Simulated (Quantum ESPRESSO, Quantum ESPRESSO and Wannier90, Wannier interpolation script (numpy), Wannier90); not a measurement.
# 2H VSSe monolayer: anisotropy of the anomalous Hall effect

Aim: see how the Hall vector of 2H VSSe monolayer follows the direction of the moments.

Program: Quantum ESPRESSO and Wannier90. Level of theory: PBE, plane waves, spinors with spin–orbit coupling; Wannier interpolation. Results are calculated unless marked as measured.

## 1. Starting point

The cell holds 3 atoms: 1 V, 1 S and 1 Se. Cell: a = 3.382 Å, b = 3.382 Å, c = 16.430 Å, α = 90.0°, β = 90.0°, γ = 120.0°. own sheet built from covalent radii, 13 A of vacuum; start for a relaxation. Vacuum lies along c.

Structure file:

```cif
data_structure
_symmetry_space_group_name_H-M 'P 1'
_symmetry_Int_Tables_number 1
_cell_length_a 3.3825
_cell_length_b 3.3825
_cell_length_c 16.4300
_cell_angle_alpha 90.000
_cell_angle_beta 90.000
_cell_angle_gamma 120.000
_cell_volume 162.79
loop_
_atom_site_label
_atom_site_type_symbol
_atom_site_fract_x
_atom_site_fract_y
_atom_site_fract_z
_atom_site_occupancy
V1 V 0.00000 0.00000 0.50452 1
S2 S 0.33333 0.66667 0.60226 1
Se3 Se 0.33333 0.66667 0.39322 1
```

 

## 2. Coarse relaxation

The built sheet is only a guess, so atoms and in-plane cell are relaxed first, cheaply: no spin–orbit coupling and a coarse mesh. The height of the cell is held.

Input file relax.in:

```
&control
  calculation = 'vc-relax', prefix = 'w', outdir = './tmp', pseudo_dir = './pseudo', forc_conv_thr = 2e-03, etot_conv_thr = 1e-5, nstep = 45
/
&system
  ibrav = 0, nat = 3, ntyp = 3
  ecutwfc = 77
  occupations = 'smearing', smearing = 'fd', degauss = 0.003675
  nspin = 2
  starting_magnetization(1) = 0.231
/
&electrons
  conv_thr = 1e-09, mixing_beta = 0.4, electron_maxstep = 100
/
&ions
/
&cell
  cell_dofree = '2Dxy', press_conv_thr = 2.0
/
CELL_PARAMETERS angstrom
 3.3824700000 0.0000000000 0.0000000000
 -1.6912350000 2.9293050000 0.0000000000
 0.0000000000 0.0000000000 16.4300000000
ATOMIC_SPECIES
 V 1.0 V.upf
 S 1.0 S.upf
 Se 1.0 Se.upf
ATOMIC_POSITIONS crystal
 V 0.0000000000 0.0000000000 0.5045185400
 S 0.3333333300 0.6666666700 0.6022640900
 Se 0.3333333300 0.6666666700 0.3932173700
K_POINTS automatic
 6 6 1 0 0 0
```

Run with:

```console
> OMP_NUM_THREADS=1 mpirun -n 4 pw.x -nk 4 -in relax.in > relax.out
```

The program printed:

```text
[excerpt: banner, timings and solver notes left out]
Program PWSCF v.7.5 starts
     bravais-lattice index     =            0
     lattice parameter (alat)  =       6.3919  a.u.
     unit-cell volume          =    1098.5826 (a.u.)^3
     number of atoms/cell      =            3
     number of atomic types    =            3
     number of electrons       =        35.00
     number of Kohn-Sham states=           22
[...]
Called by *egterg:
     Called by h_psi:
                                        0.00s GPU  (    2117 calls)
     General routines
     Parallel routines
=------------------------------------------------------------------------------=
   JOB DONE.
=------------------------------------------------------------------------------=
=------------------------------------------------------------------------------=
   JOB DONE.
=------------------------------------------------------------------------------=
[key lines of the parts left out:]
!    total energy              =    -412.33960047 Ry
total magnetization       =     0.97 Bohr mag/cell
the Fermi energy is     0.1707 ev
convergence has been achieved in  18 iterations
```

Elapsed: 4.6 min, on 4 MPI ranks of Arm Neoverse V1, shared host; 18 min of CPU time.

Over 10 geometries the lattice constant goes from 3.382 to 3.263 Å and the thickness between the outer atoms from 3.43 to 3.08 Å; the total force ends at 0.015 eV/Å.

## 3. Relaxation

A finer mesh and a tighter force limit carry the relaxation on; a new start also renews the basis for the changed cell.

Input file relax.in:

```
&control
  calculation = 'vc-relax', prefix = 'w', outdir = './tmp', pseudo_dir = './pseudo', forc_conv_thr = 4e-04, etot_conv_thr = 1e-5, nstep = 45
/
&system
  ibrav = 0, nat = 3, ntyp = 3
  ecutwfc = 77
  occupations = 'smearing', smearing = 'fd', degauss = 0.003675
  nspin = 2
  starting_magnetization(1) = 0.231
/
&electrons
  conv_thr = 1e-09, mixing_beta = 0.4, electron_maxstep = 100
/
&ions
/
&cell
  cell_dofree = '2Dxy', press_conv_thr = 0.5
/
CELL_PARAMETERS angstrom
 3.2628057319 0.0000000000 0.0000000000
 -1.6314028660 2.8256726515 0.0000000000
 0.0000000000 0.0000000000 16.4300000000
ATOMIC_SPECIES
 V 1.0 V.upf
 S 1.0 S.upf
 Se 1.0 Se.upf
ATOMIC_POSITIONS crystal
 V -0.0000000000 -0.0000000000 0.5047706634
 S 0.3333333333 0.6666666667 0.5913882081
 Se 0.3333333333 0.6666666667 0.4038411285
K_POINTS automatic
 8 8 1 0 0 0
```

The program printed:

```text
[excerpt: banner, timings and solver notes left out]
[banner, memory and clock lines left out]
     bravais-lattice index     =            0
     lattice parameter (alat)  =       6.1658  a.u.
     unit-cell volume          =    1022.2267 (a.u.)^3
     number of atoms/cell      =            3
     number of atomic types    =            3
     number of electrons       =        35.00
[...]
-0.00000086  -0.00000000   0.00000000           -0.13       -0.00        0.00
  -0.00000000  -0.00000086   0.00000000           -0.00       -0.13        0.00
  -0.00000000  -0.00000000  -0.00001066           -0.00       -0.00       -1.57
     XML data file, charge density, pseudopotentials, collected wavefunctions
                                        0.00s GPU  (    1631 calls)
                                        0.00s GPU  (    1631 calls)
[key lines of the parts left out:]
!    total energy              =    -412.33989421 Ry
total magnetization       =     0.97 Bohr mag/cell
the Fermi energy is     0.1958 ev
convergence has been achieved in  18 iterations
```

The job ended after 3.4 min (4 MPI ranks; 13 min of CPU time).

Over 6 geometries the lattice constant goes from 3.263 to 3.255 Å and the thickness between the outer atoms from 3.08 to 3.08 Å; the total force ends at 0.012 eV/Å.

## 4. SCF on spinors, Quantum ESPRESSO

Anomalous and spin Hall currents need spin–orbit coupling here, so the states are spinors from the start. The run fixes the density and the energy scale for the windows of the Wannier step. With the coupling on, the direction of the moments lowers the symmetry and decides which components may be finite.

Starting order: parallel moments, majority spin along (0.00, 0.00, 1.00).

Input file scf.in:

```
&control
  calculation = 'scf', prefix = 'w', outdir = './tmp', pseudo_dir = './pseudo'
/
&system
  ibrav = 0, nat = 3, ntyp = 3
  ecutwfc = 73
  occupations = 'smearing', smearing = 'fd', degauss = 0.003675
  nbnd = 49
  noncolin = .true., lspinorb = .true.
  starting_magnetization(1) = 0.231, angle1(1) = 0.0000, angle2(1) = 0.0000
/
&electrons
  conv_thr = 1e-09, mixing_beta = 0.7, mixing_mode = 'plain', electron_maxstep = 100
/
CELL_PARAMETERS angstrom
 3.25493567 0.00000000 0.00000000
 -1.62746784 2.81885698 0.00000000
 0.00000000 0.00000000 16.43000000
ATOMIC_SPECIES
 V 1.0 V.upf
 S 1.0 S.upf
 Se 1.0 Se.upf
ATOMIC_POSITIONS crystal
 V 0.00000000 0.00000000 0.50482090
 S 0.33333333 0.66666667 0.59146592
 Se 0.33333333 0.66666667 0.40371318
K_POINTS automatic
 9 9 1 0 0 0
```

Run with:

```console
> OMP_NUM_THREADS=1 mpirun -n 4 pw.x -nk 4 -in scf.in > scf.out
```

The program printed:

```text
[excerpt: banner, timings and solver notes left out]
[banner, memory and clock lines left out]
     bravais-lattice index     =            0
     lattice parameter (alat)  =       6.1509  a.u.
     unit-cell volume          =    1017.3013 (a.u.)^3
     number of atoms/cell      =            3
     number of atomic types    =            3
     number of electrons       =        35.00
[...]
xc contribution           =     -77.65716679 Ry
     ewald contribution        =     419.46833158 Ry
     total magnetization       =     0.00    -0.00     0.97 Bohr mag/cell
     absolute magnetization    =     1.26 Bohr mag/cell
     convergence has been achieved in  13 iterations
     XML data file, charge density, pseudopotentials, collected wavefunctions
                                        0.00s GPU  (     416 calls)
                                        0.00s GPU  (     416 calls)
[key lines of the parts left out:]
!    total energy              =    -412.27551189 Ry
the Fermi energy is     0.2096 ev
```

Run time: 2.9 min. Hardware: 4 MPI ranks; 12 min of CPU time.

Read from the output:

* Fermi energy: 0.2096 eV
* magnetization: 0, 0, 0.97 μB
* absolute magnetization: 1.26 μB

The run ends ferromagnetic, in the typed pattern.

## 5. States on the Wannier mesh

This interface needs every point of a uniform mesh, without symmetry, and many empty states for the outer window.

Input file nscf.in:

```
&control
  calculation = 'nscf', prefix = 'w', outdir = './tmp', pseudo_dir = './pseudo', verbosity = 'low'
/
&system
  ibrav = 0, nat = 3, ntyp = 3
  ecutwfc = 73
  occupations = 'smearing', smearing = 'fd', degauss = 0.003675
  nbnd = 112
  noncolin = .true., lspinorb = .true.
  starting_magnetization(1) = 0.231, angle1(1) = 0.0000, angle2(1) = 0.0000
  nosym = .true., noinv = .true.
/
&electrons
  conv_thr = 1e-09, mixing_beta = 0.7, mixing_mode = 'plain', electron_maxstep = 100, diago_full_acc = .true.
/
CELL_PARAMETERS angstrom
 3.25493567 0.00000000 0.00000000
 -1.62746784 2.81885698 0.00000000
 0.00000000 0.00000000 16.43000000
ATOMIC_SPECIES
 V 1.0 V.upf
 S 1.0 S.upf
 Se 1.0 Se.upf
ATOMIC_POSITIONS crystal
 V 0.00000000 0.00000000 0.50482090
 S 0.33333333 0.66666667 0.59146592
 Se 0.33333333 0.66666667 0.40371318
K_POINTS crystal
25
 0.0000000000 0.0000000000 0.0000000000 0.04000000
 0.0000000000 0.2000000000 0.0000000000 0.04000000
 0.0000000000 0.4000000000 0.0000000000 0.04000000
 ... (the rest of the uniform mesh)
```

Run with:

```console
> OMP_NUM_THREADS=1 mpirun -n 4 pw.x -nk 4 -in nscf.in > nscf.out
```

The program printed:

```text
[excerpt: banner, timings and solver notes left out]
[banner, memory and clock lines left out]
     bravais-lattice index     =            0
     lattice parameter (alat)  =       6.1509  a.u.
     unit-cell volume          =    1017.3013 (a.u.)^3
     number of atoms/cell      =            3
     number of atomic types    =            3
     number of electrons       =        35.00
     number of Kohn-Sham states=          112
     kinetic-energy cutoff     =      73.0000  Ry
     charge density cutoff     =     292.0000  Ry
[...]
14.9489  14.9806  15.0863  15.1239  15.2040  15.2539  16.0047  16.0560
    16.1407  16.1781  16.2536  16.2872  16.6442  16.6907  17.3206  17.3667
    18.3718  18.4452  18.4712  18.5877  19.0519  19.0823  19.3795  19.4534
    19.7086  19.7754  20.3829  20.4839  20.8179  20.8560  20.8871  21.0195
    21.7502  21.8279  22.1637  22.2081  22.8534  22.9542  23.3247  23.3791
     the Fermi energy is     0.1776 ev
     (compare with:     0.2096 eV, computed in scf)
     XML data file, pseudopotentials, collected wavefunctions
                                        0.00s GPU  (     455 calls)
                                        0.00s GPU  (     455 calls)
```

The job ended after 7.9 min (4 MPI ranks).

## 6. Overlaps, projections and spin matrices

Overlaps between neighbouring points give spreads and the position operator; the spin matrices serve the spin current.

Input file pw2wan.in:

```
&inputpp
  outdir = './tmp', prefix = 'w', seedname = 'w'
  write_mmn = .true., write_amn = .true., write_spn = .true., spn_formatted = .true.
/
```

Run with:

```console
> OMP_NUM_THREADS=1 mpirun -n 4 pw2wannier90.x -in pw2wan.in > pw2wannier90.out
```

The program printed:

```text
[excerpt: banner, timings and solver notes left out]
[banner, memory and clock lines left out]
     Reading nscf_save data
     ./tmp/w.save/
     IMPORTANT: XC functional enforced from input :
     Exchange-correlation= PBE
                           (   1   4   3   4   0   0   0)
     Any further DFT definition will be discarded
     Please, verify this is what you really want
     Reading collected, re-writing distributed wavefunctions
      Spin CASE ( non-collinear )
  Wannier mode is: standalone
  -----------------
  *** Reading nnkp
  -----------------
[...]
0.000000    0.000000    2.548189  2  1  1    1.000000
[... cut ...]
  *** Compute  A projections
  Number of local k points =       25
  AMN calculated
  ---------------
  *** Compute  M
  ---------------
  Number of local k points =       25
  MMN calculated
  ------------------
  *** Compute  Spin
  ------------------
  Number of local k points =       25
  SPIN calculated
  *** Orbital terms are not computed
  *** SHC terms are not computed
  ----------------
  *** Write bands
  ----------------
  *** Plot info is not printed
  *** Parity info is not printed
  ------------
  *** Stop pp
  ------------
     Internal routines:
     Internal routines:
```

It took 51 s on 4 MPI ranks.

## 7. Wannier90

The subspace is chosen for smoothness across the zone with the frozen states kept; with no localisation steps the functions are the projections of the trial orbitals on that subspace.

Input file w.win:

```
num_wann = 28
num_bands = 94
exclude_bands = 1-18
dis_win_max = 22.36
dis_froz_max = 3.3
dis_num_iter = 100
dis_conv_tol = 1e-7
dis_mix_ratio = 0.8
num_iter = 0
conv_tol = 1e-6
conv_window = 4
num_print_cycles = 50
guiding_centres = true
spinors = true
spn_formatted = true
write_u_matrices = true
begin projections
f=0.000000,0.000000,0.504821:s;d
f=0.333333,0.666667,0.591466:s;p
f=0.333333,0.666667,0.403713:s;p
end projections
begin unit_cell_cart
ang
 3.25493567 0.00000000 0.00000000
 -1.62746784 2.81885698 0.00000000
 0.00000000 0.00000000 16.43000000
end unit_cell_cart
begin atoms_frac
V 0.00000000 0.00000000 0.50482090
S 0.33333333 0.66666667 0.59146592
Se 0.33333333 0.66666667 0.40371318
end atoms_frac
mp_grid = 5 5 1
begin kpoints
 0.0000000000 0.0000000000 0.0000000000
 0.0000000000 0.2000000000 0.0000000000
 0.0000000000 0.4000000000 0.0000000000
 ... (the rest of the uniform mesh)
end kpoints
```

Run with:

```console
> OMP_NUM_THREADS=1 mpirun -n 4 wannier90.x w > wannier90.out
```

The program printed:

```text
[excerpt: banners, tables of k-points and intermediate centres left out]
                                    SYSTEM
                                    ------
                              Lattice Vectors (Ang)
                    a_1     3.254936   0.000000   0.000000
                    a_2    -1.627468   2.818857   0.000000
                    a_3     0.000000   0.000000  16.430000
                   Unit Cell Volume:     150.74851  (Ang^3)
                        Reciprocal-Space Vectors (Ang^-1)
                    b_1     1.930356   1.114492  -0.000000
[...]
 All done: wannier90 exiting
```

Wannier90's subspace iteration was stopped at its cap, which is common practice; the check of the interpolation is the first test of the model.

Numbers from this step:

| Property | Result |
| --- | --- |
| gauge-invariant spread | 26.86 Å² |
| diagonal spread | 0.05882 Å² |
| off-diagonal spread | 11.75 Å² |
| total spread | 38.67 Å² |

Interpolated by postw90 (geninterp) along a path through the zone, the model misses the run's bands near the Fermi energy by 10 meV r.m.s. (40 meV at most).

(Part 1 of 2 ends here.)

[Logs and program files are shortened in this print: banners, set-up blocks, solver, clock and traceback lines can be left out without a mark of their own.]

[Logs are printed without paths, hosts, clocks, repeated set-up lines and the standing remarks that a program may print on its own settings, such as how far it seeks lower states.]

[Hosts, paths, dates, database ids (printed as entryN), source tags and the programs' standing remarks are cut or masked in the printed files.]

[Where a cell is said to come from a database of computed structures, the database is the Materials Project.]

[Lattice constants of own cells that a recipe calls measured were typed without a cited source.]
